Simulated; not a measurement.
# How the conductance of HfC/GaN/HfC changes with thickness, part 5 of 6

How fast does the current through HfC/GaN/HfC fall with each added layer? Both electrodes are HfC rock salt(111); the barrier is GaN wurtzite(0001) (whole bilayers). In the first transport cell, after relaxation, the nearest pair of electrode and barrier is C–N at 3.39 Å, at a slant, too long for a bond, at the lower face and C–N at 2.50 Å, along the normal, at the upper one. A gap without bonds adds to the barrier. All share a net of side 3.288 Å, which strains the lower electrode by +0.0 % and the barrier by +2.1 %, against typed lattice constants near PBE's. The first steps treat the bulk electrodes alone.

PBE DFT, plane waves, PAW files (the session's first sound run).

So far, transmission at the Fermi level (a spin, zone mean): step 4 (the open system: T(E)) 0.0451; step 5 (conductance, atomic planes in the barrier 4, gap between the electrodes 7.72 Å) 0.104; step 6 (conductance, 38 atoms) 0.0563. Also channels of the lower lead: step 4 0.25; step 6 0.34.

The structure was built from a prototype and need not be the compound's stable phase.

### 7. Conductance on a fine mesh, atomic planes in the barrier 12, gap between the electrodes 17.98 Å

Level of this step: PBE DFT, plane waves, PAW files; ballistic transmission by layer matching between semi-infinite leads.

System of this step: HfC/GaN/HfC. The cell holds 42 atoms: 16 C, 14 Hf, 6 N and 6 Ga. Cell: a = 3.288 Å, b = 3.288 Å, c = 68.769 Å, α = 90.0°, β = 90.0°, γ = 120.0°. Regions: left electrode, 15 atoms (8 C and 7 Hf); barrier, 12 atoms (6 N and 6 Ga); right electrode, 15 atoms (8 C and 7 Hf). Vacuum lies along c.

Barrier layers are added or taken out in the middle, and the relaxed faces stay.

Input file input.yaml:

```yaml
crystal:
  lattice:
    - [3.288, 0.0, 0.0]
    - [-1.644, 2.8474915276, 0.0]
    - [0.0, 0.0, 68.7686677633]
  atoms:
    - { symbol: C, position: [0.66666667, 0.33333333, 0.1017905425] }
    - { symbol: Hf, position: [0.0, 0.0, 0.1213196889] }
    - { symbol: C, position: [0.33333333, 0.66666667, 0.1408488353] }
    - { symbol: Hf, position: [0.66666667, 0.33333333, 0.1603779817] }
    - { symbol: C, position: [0.0, 0.0, 0.1799071282] }
    - { symbol: Hf, position: [0.33333333, 0.66666667, 0.1994362746] }
    - { symbol: C, position: [0.66666667, 0.33333333, 0.218965421] }
    - { symbol: Hf, position: [0.0, 0.0, 0.2384945674] }
    - { symbol: C, position: [0.33333333, 0.66666667, 0.2580237138] }
    - { symbol: Hf, position: [0.66666667, 0.33333333, 0.2775528602] }
    - { symbol: C, position: [0.0, 0.0, 0.2970820066] }
    - { symbol: Hf, position: [0.33333333, 0.66666667, 0.316611153] }
    - { symbol: C, position: [0.66666667, 0.33333333, 0.3361402994] }
    - { symbol: Hf, position: [0.0, 0.0, 0.3556694458] }
    - { symbol: C, position: [0.33333333, 0.66666667, 0.3681461879] }
    - { symbol: "N", position: [0.66666667, 0.33333333, 0.4090560136] }
    - { symbol: Ga, position: [0.0, 0.0, 0.4137033557] }
    - { symbol: "N", position: [0.0, 0.0, 0.4441501492] }
    - { symbol: Ga, position: [0.66666667, 0.33333333, 0.4517512511] }
    - { symbol: "N", position: [0.66666667, 0.33333333, 0.481232983] }
    - { symbol: Ga, position: [0.0, 0.0, 0.4895665222] }
    - { symbol: "N", position: [0.0, 0.0, 0.518761551] }
    - { symbol: Ga, position: [0.66666667, 0.33333333, 0.5263626529] }
    - { symbol: "N", position: [0.66666667, 0.33333333, 0.5558443847] }
    - { symbol: Ga, position: [0.0, 0.0, 0.564177924] }
    - { symbol: "N", position: [0.0, 0.0, 0.5933729527] }
    - { symbol: Ga, position: [0.66666667, 0.33333333, 0.6038386349] }
    - { symbol: C, position: [0.0, 0.0, 0.6296549292] }
    - { symbol: Hf, position: [0.33333333, 0.66666667, 0.6443305542] }
    - { symbol: C, position: [0.66666667, 0.33333333, 0.6638597006] }
    - { symbol: Hf, position: [0.0, 0.0, 0.683388847] }
    - { symbol: C, position: [0.33333333, 0.66666667, 0.7029179934] }
    - { symbol: Hf, position: [0.66666667, 0.33333333, 0.7224471398] }
    - { symbol: C, position: [0.0, 0.0, 0.7419762862] }
    - { symbol: Hf, position: [0.33333333, 0.66666667, 0.7615054326] }
    - { symbol: C, position: [0.66666667, 0.33333333, 0.781034579] }
    - { symbol: Hf, position: [0.0, 0.0, 0.8005637254] }
    - { symbol: C, position: [0.33333333, 0.66666667, 0.8200928718] }
    - { symbol: Hf, position: [0.66666667, 0.33333333, 0.8396220183] }
    - { symbol: C, position: [0.0, 0.0, 0.8591511647] }
    - { symbol: Hf, position: [0.33333333, 0.66666667, 0.8786803111] }
    - { symbol: C, position: [0.66666667, 0.33333333, 0.8982094575] }
kpoints:
  mp_grid: { grid: [12, 12, 1] }
scf:
  occupations: { method: fermi_dirac, width: 0.1 }
  max_iter: 150
hamiltonian:
  xc: pbe
output:
  transmission:
    kmesh: [30, 30]
    e_range: [-0.26, 0.27]
    de: 0.0375
    leads: [[6, 8], [34, 36]]
```

Run with:

```bash
$ dft run input.yaml --threads 4 --pin off --max-ram 10240MiB --backend cpu --events-out ev --progress --plain --runs-dir out
```

Numbers of over 12 decimals in the logs are rounded to 6 here.

Output:

```text
[...]
Crystal: 42 atoms, lattice volume = 643.850 Å³
Basis set: ecut = 420 eV, 12817 PW (Γ)
Bands: 322, of which v1, the nominal top of the filled ones, is band 268 counted from 1 (267 counted from 0)
Symmetry: 6 space group operations
[...]
k-points: 19 of 144 (time reversal used)
[...]
channels       : 3.400000e-1 a spin
[...]
slowest decay  : 0.0134 /Å at (0.4333, 0.0667)
[...]
filled         : 10.5 meV over the level at which it is neutral
    channels       : 3.533333e-1 a spin
[...]
slowest decay  : 0.0176 /Å at (0.4333, 0.0667)
  junction   : crystal 0 to crystal 1, 16.26 to 52.23 Å
    transmission   : 1.283032e-2 a spin
[...]
resistance     : 9.1698e-2 Ω µm² beyond half of each lead's own
[key lines of the parts left out:]
SCF converged after 13 iterations
Free energy (F): -249128.779518 eV
Fermi energy:    11.872210 eV
```

It took 6 min on 4 threads of Arm Neoverse V2, shared host; peak memory 5.5 GiB; 23 min of CPU time.

One spin. Table of transmission, zone mean by energy, zero at the Fermi level:

```csv
energy (eV),"transmission, zone mean"
-0.260,0.0125
-0.223,0.0117
-0.185,0.0124
-0.147,0.0132
-0.110,0.0142
-0.072,0.0152
-0.035,0.0128
0.003,0.0128
0.040,0.0121
0.077,0.0112
0.115,0.00807
0.152,0.00468
0.190,0.00304
0.228,0.00214
0.265,0.00226
```

G = 1.1e13 S/m² (1/G = 0.0952 Ω µm²), 0.23 times the step before of this kind. The largest error estimate is 88 %, from the leads' potential steps. In the worse lead the potential repeats within 60 meV, which the program flags as too much for a lead, so G carries that doubt.

### 8. Side by side

Times are for 4 threads of Arm Neoverse V2, shared host. The runs compared:

```csv
no.,gap between the electrodes (Å),junction conductance (S/m²),resistance-area product beyond the leads (Ω um²),time,memory (GiB)
1,7.72,8.58e13,0.008172,5.2 min,4.3
2,12.85,4.61e13,0.01821,5.2 min,4.8
3,17.98,1.05e13,0.09170,6 min,5.5
```

The runs together. The transmission, zone mean by energy, zero at the Fermi level:

```
energy (eV)    7.72   12.85    17.98
     -0.260   0.106  0.0366   0.0125
     -0.223   0.107  0.0331   0.0117
     -0.185  0.0993  0.0375   0.0124
     -0.147  0.0912  0.0522   0.0132
     -0.110   0.101  0.0513   0.0142
     -0.072  0.0982  0.0595   0.0152
     -0.035   0.102  0.0516   0.0128
      0.003   0.104  0.0563   0.0128
      0.040   0.110  0.0579   0.0121
      0.077   0.106  0.0520   0.0112
      0.115   0.103  0.0402  0.00807
      0.152  0.0993  0.0272  0.00468
      0.190   0.107  0.0196  0.00304
      0.228  0.0964  0.0136  0.00214
      0.265  0.0923  0.0135  0.00226
```

### 9. Fit against thickness

This step: Fit of the logarithm of the conductance against the barrier's thickness, from PBE DFT, plane waves, PAW files.

No new run: the logarithm is fitted against the thickness.

Numbers from this step:

```
decay constant of the conductance : 0.2 Å⁻¹
r.m.s. misfit of ln G             : 0.2
```

From the end points alone, β = ln(8.58e+13 / 1.05e+13) / 10.26 Å = 2.10 / 10.26 Å = 0.20 Å⁻¹. One end point carries an error estimate of 88 %; a factor of 1.9 on it would move β by 0.06 Å⁻¹.

### 10. The same cell, other settings, 38 atoms: total_charge = -1

This step: PBE DFT, plane waves, PAW files; ballistic transmission by layer matching between semi-infinite leads; changed: total_charge = -1.

System of this step: HfC/GaN/HfC. The cell holds 38 atoms: 16 C, 14 Hf, 4 N and 4 Ga. Cell: a = 3.288 Å, b = 3.288 Å, c = 63.638 Å, α = 90.0°, β = 90.0°, γ = 120.0°. Regions: left electrode, 15 atoms (8 C and 7 Hf); barrier, 8 atoms (4 N and 4 Ga); right electrode, 15 atoms (8 C and 7 Hf). Vacuum lies along c. The cell carries charge −1.

It is meant to test what a charged cell does. Where the input is shown as a difference, that is against the step before, not the twin.

Input file input.yaml:

```yaml
crystal:
  lattice:
    - [3.288, 0.0, 0.0]
    - [-1.644, 2.8474915276, 0.0]
    - [0.0, 0.0, 63.6377410628]
  atoms:
    - { symbol: C, position: [0.66666667, 0.33333333, 0.1099976191] }
    - { symbol: Hf, position: [0.0, 0.0, 0.131101344] }
    - { symbol: C, position: [0.33333333, 0.66666667, 0.1522050689] }
    - { symbol: Hf, position: [0.66666667, 0.33333333, 0.1733087938] }
    - { symbol: C, position: [0.0, 0.0, 0.1944125187] }
    - { symbol: Hf, position: [0.33333333, 0.66666667, 0.2155162436] }
    - { symbol: C, position: [0.66666667, 0.33333333, 0.2366199685] }
    - { symbol: Hf, position: [0.0, 0.0, 0.2577236934] }
    - { symbol: C, position: [0.33333333, 0.66666667, 0.2788274183] }
    - { symbol: Hf, position: [0.66666667, 0.33333333, 0.2999311432] }
    - { symbol: C, position: [0.0, 0.0, 0.3210348682] }
    - { symbol: Hf, position: [0.33333333, 0.66666667, 0.3421385931] }
    - { symbol: C, position: [0.66666667, 0.33333333, 0.363242318] }
    - { symbol: Hf, position: [0.0, 0.0, 0.3843460429] }
    - { symbol: C, position: [0.33333333, 0.66666667, 0.3978287485] }
    - { symbol: "N", position: [0.66666667, 0.33333333, 0.442037015] }
    - { symbol: Ga, position: [0.0, 0.0, 0.4470590588] }
    - { symbol: "N", position: [0.0, 0.0, 0.479960689] }
    - { symbol: Ga, position: [0.66666667, 0.33333333, 0.4881746457] }
    - { symbol: "N", position: [0.66666667, 0.33333333, 0.5200334042] }
    - { symbol: Ga, position: [0.0, 0.0, 0.5290388526] }
    - { symbol: "N", position: [0.0, 0.0, 0.5605877919] }
    - { symbol: Ga, position: [0.66666667, 0.33333333, 0.5718972918] }
    - { symbol: C, position: [0.0, 0.0, 0.5997950791] }
    - { symbol: Hf, position: [0.33333333, 0.66666667, 0.6156539571] }
    - { symbol: C, position: [0.66666667, 0.33333333, 0.636757682] }
    - { symbol: Hf, position: [0.0, 0.0, 0.6578614069] }
    - { symbol: C, position: [0.33333333, 0.66666667, 0.6789651318] }
    - { symbol: Hf, position: [0.66666667, 0.33333333, 0.7000688568] }
    - { symbol: C, position: [0.0, 0.0, 0.7211725817] }
    - { symbol: Hf, position: [0.33333333, 0.66666667, 0.7422763066] }
    - { symbol: C, position: [0.66666667, 0.33333333, 0.7633800315] }
    - { symbol: Hf, position: [0.0, 0.0, 0.7844837564] }
    - { symbol: C, position: [0.33333333, 0.66666667, 0.8055874813] }
    - { symbol: Hf, position: [0.66666667, 0.33333333, 0.8266912062] }
    - { symbol: C, position: [0.0, 0.0, 0.8477949311] }
    - { symbol: Hf, position: [0.33333333, 0.66666667, 0.868898656] }
    - { symbol: C, position: [0.66666667, 0.33333333, 0.8900023809] }
kpoints:
  mp_grid: { grid: [12, 12, 1] }
scf:
  occupations: { method: fermi_dirac, width: 0.1 }
  max_iter: 150
hamiltonian:
  xc: pbe
output:
  transmission:
    kmesh: [12, 12]
    e_range: [-2, 3]
    de: 0.1
    leads: [[6, 8], [30, 32]]
  dos: { projected: true, e_range: [-6, 5], de: 0.05 }
  write_potential: true
  write_density: true
  volumetric_format: npy
total_charge: -1
```

Output:

```text
[...]
Crystal: 38 atoms, lattice volume = 595.812 Å³
Basis set: ecut = 420 eV, 11853 PW (Γ)
Bands: 301, of which v1, the nominal top of the filled ones, is band 251 counted from 1 (250 counted from 0)
Symmetry: 6 space group operations
[...]
k-points: 19 of 144 (time reversal used)
[...]
SCF iter   1: F=—  HF=-241108.606538 eV  |F-HF|=—  |Δ(HF+E_count)|=         —  Δρ=2.59e-1  dr2=1.75e5  ethr=1.77e-3  ⟨swp⟩=13.4  Hψ=32031  notcnv=0  defer=97
[...]
SCF iter  22: F=-240780.593502 eV  HF=-240780.593502 eV  |F-HF|=8.24e-9  |Δ(HF+E_count)|=   6.27e-8  Δρ=7.88e-7  dr2=1.42e-8  ethr=1.36e-11  ⟨swp⟩=4.8  Hψ=17794  notcnv=0
SCF 1 converged in 22 iterations: F = -240780.593502 eV  dr2 = 1.42e-8
[...]
transmission: 109 of 1083 steps passed
transmission: 219 of 1083 steps passed
[...]
transmission: 1083 of 1083 steps passed
[...]
SCF converged after 22 iterations
an eigenvalue changed by more than its tolerance at an iteration that met the thresholds in force, so the SCF went on 1 time: the last check found none over its tolerance
Free energy (F): -240780.593502 eV
[...]
Internal energy: -240780.022377 eV  (E = F + TS)
E sigma→0 (E₀):  -240780.307939 eV
Entropy (-TS):   -0.571124 eV (-15.030 meV/atom)
Fermi energy:    12.851723 eV
[...]
--- Band table (eV; the first three rows and the last of 19) ---
  k-point 0: bands = [... 247 lower, 13.4202, 13.5649, 13.6933, 13.9572, 13.9572, 13.9616, 13.9616, 14.3444, ... 46 higher]
  k-point 1: bands = [... 247 lower, 13.1667, 13.3239, 13.3869, 13.4509, 13.4530, 13.6720, 13.7175, 14.1509, ... 46 higher]
  k-point 2: bands = [... 247 lower, 12.7427, 12.9172, 13.0024, 13.1401, 13.1406, 13.1947, 13.2829, 13.6529, ... 46 higher]
  k-point 18: bands = [... 247 lower, 12.1312, 12.4419, 12.5648, 12.5650, 12.6736, 12.9240, 13.0674, 15.6642, ... 46 higher]
--- Transmission ---
  basis      : 85 plane waves across, 57 finite elements along
  points     : 19, standing for a mesh of 12 x 12
[...]
channels       : 4.166667e-1 a spin
[...]
slowest decay  : 0.0321 /Å at (0.2500, 0.0833)
[...]
channels       : 4.166667e-1 a spin
[...]
slowest decay  : 0.0373 /Å at (0.2500, 0.0833)
  junction   : crystal 0 to crystal 1, 16.26 to 47.10 Å
    transmission   : 6.767504e-2 a spin
[...]
```

It took 11 min on 4 threads; peak memory 5.7 GiB.

This run has no spin polarisation although its electron count is odd.

This step gave:

* free energy: -240780.5935 eV
* Fermi energy: 12.85 eV
* transmission at the Fermi level (a spin, zone mean): 0.06768
* channels of the lower lead: 0.4167
* channels of the upper lead: 0.4167
* potential step in the lower lead: 33 meV
* potential step in the upper lead: 34.3 meV

One spin. The transmission, zone mean by energy, zero at the Fermi level:

```csv
energy (eV),"transmission, zone mean"
-2.00,0.312
-1.80,0.388
-1.70,0.372
-1.50,0.226
-1.30,0.201
-1.10,0.104
-1.00,0.0953
-0.80,0.0698
-0.60,0.0399
-0.40,0.0317
-0.30,0.0383
-0.10,0.0429
0.00,0.0677
0.10,0.0262
0.20,0.0186
0.40,0.00402
0.60,0.00174
0.80,0.00163
0.90,0.00277
1.10,2.5e-4
1.30,5.6e-4
1.40,8.7e-4
1.60,0.00149
1.80,0.00258
2.00,0.00287
2.10,0.00213
2.30,0.00173
2.50,0.00298
2.70,0.00351
2.80,0.0317
3.00,1.0e-3
```

One spin. The open channels, zone mean by energy, zero at the Fermi level:

| energy (eV) | lower lead | upper lead |
| --- | --- | --- |
| -2.00 | 1.69 | 1.69 |
| -1.80 | 1.46 | 1.46 |
| -1.50 | 1.29 | 1.29 |
| -1.30 | 1.08 | 1.08 |
| -1.00 | 0.833 | 0.833 |
| -0.80 | 0.75 | 0.75 |
| -0.60 | 0.5 | 0.5 |
| -0.30 | 0.292 | 0.292 |
| -0.10 | 0.25 | 0.25 |
| 0.00 | 0.417 | 0.417 |
| 0.10 | 0.542 | 0.5 |
| 0.40 | 0.458 | 0.458 |
| 0.60 | 0.667 | 0.667 |
| 0.90 | 0.792 | 0.792 |
| 1.10 | 0.938 | 0.938 |
| 1.30 | 0.958 | 0.958 |
| 1.60 | 1.21 | 1.12 |
| 1.80 | 1.21 | 1.21 |
| 2.00 | 1.29 | 1.29 |
| 2.30 | 1.38 | 1.38 |
| 2.50 | 1.46 | 1.46 |
| 2.80 | 1.62 | 1.62 |
| 3.00 | 1.83 | 1.75 |

Transmission over k1 and k2. At 0.0000 eV from the Fermi level.

Ten even steps from '_' (0.000) to '@' (0.840):
```
____..____..____________
__..__________..________
______::____::__________
________________________
__..______@@@@______..__
______::__@@##@@__::____
____..______@@@@______..
________________________
____________::____::____
__________..__________..
______________..____..__
________________________
```
Columns: k1 (b1) from -0.5 to 0.417; rows upwards: k2 (b2) from -0.5 to 0.417.

Open channels of the lower lead over k1 and k2. At 0.0000 eV from the Fermi level.

Values, 12 rows by 12 columns:
```
1.00 1.00 1.00 0.00 0.00 1.00 1.00 1.00 0.00 0.00 0.00 0.00
0.00 1.00 1.00 0.00 0.00 0.00 1.00 1.00 0.00 0.00 0.00 0.00
0.00 0.00 0.00 1.00 0.00 0.00 1.00 0.00 0.00 0.00 0.00 0.00
0.00 0.00 0.00 0.00 0.00 0.00 0.00 0.00 0.00 0.00 0.00 0.00
1.00 1.00 0.00 0.00 0.00 2.00 2.00 0.00 0.00 0.00 1.00 1.00
1.00 1.00 1.00 1.00 0.00 2.00 3.00 2.00 0.00 1.00 1.00 1.00
1.00 1.00 1.00 0.00 0.00 0.00 2.00 2.00 0.00 0.00 0.00 1.00
0.00 0.00 0.00 0.00 0.00 0.00 0.00 0.00 0.00 0.00 0.00 0.00
0.00 0.00 0.00 0.00 0.00 0.00 1.00 0.00 0.00 1.00 0.00 0.00
0.00 0.00 0.00 0.00 0.00 1.00 1.00 0.00 0.00 0.00 1.00 1.00
1.00 0.00 0.00 0.00 0.00 1.00 1.00 1.00 0.00 0.00 1.00 1.00
1.00 1.00 0.00 0.00 0.00 1.00 1.00 1.00 0.00 0.00 0.00 1.00
```
Columns: k1 (b1) from -0.5 to 0.417; rows upwards: k2 (b2) from -0.5 to 0.417.

Projected DOS an atom over height of the atomic layer and energy from the Fermi level. Layers: C Hf C Hf C Hf C Hf C Hf C Hf C Hf C GaN N Ga N Ga N Ga C Hf C Hf C Hf C Hf C Hf C Hf C Hf C; projections on atoms miss part of the total, and the computed bands can run out at the top of the range; a column is the mean of 3 neighbouring layers, the last of those left over.

Ten even steps from '_' (0.00 states/eV) to '@' (1.98 states/eV), each cell a mean:
```
::==::==::::....::==::==__
::--::--::......::--::--__
..::..::..__..::..::..::__
..::..::..__..--..::..::__
..::..::______....::....__
........______............
__......________..........
__......__________........
..______________________::
==____..==____....____..@@
::____..++::__::..____..**
--__..__......--..__....**
::........::............==
--::::::::==--..::::::::==
====++==--::--::++++====--
++%%%%%%**::----%%%%@@##..
::::::::::::--::::..::::__
............::..::....::__
....::......::..::::::..__
..::::::..........::::..__
__......__....____....____
__________....____________
```
Columns: height of the atomic layer (Å) from 8.34 to 56.6 (not evenly spaced); rows upwards: energy from the Fermi level (eV) from -6 to 5.

The transmission at the Fermi level, both spins, is 0.135 against 0.0902 in the twin: a change of +50 %, at 2.0 times the CPU time.

[end of part 5 of 6]

[Logs are printed without paths, hosts, clocks, repeated set-up lines and the standing remarks that a program may print on its own settings, such as how far it seeks lower states.]

[Hosts, paths, dates, database ids (printed as entryN), source tags and the programs' standing remarks are cut or masked in the printed files.]
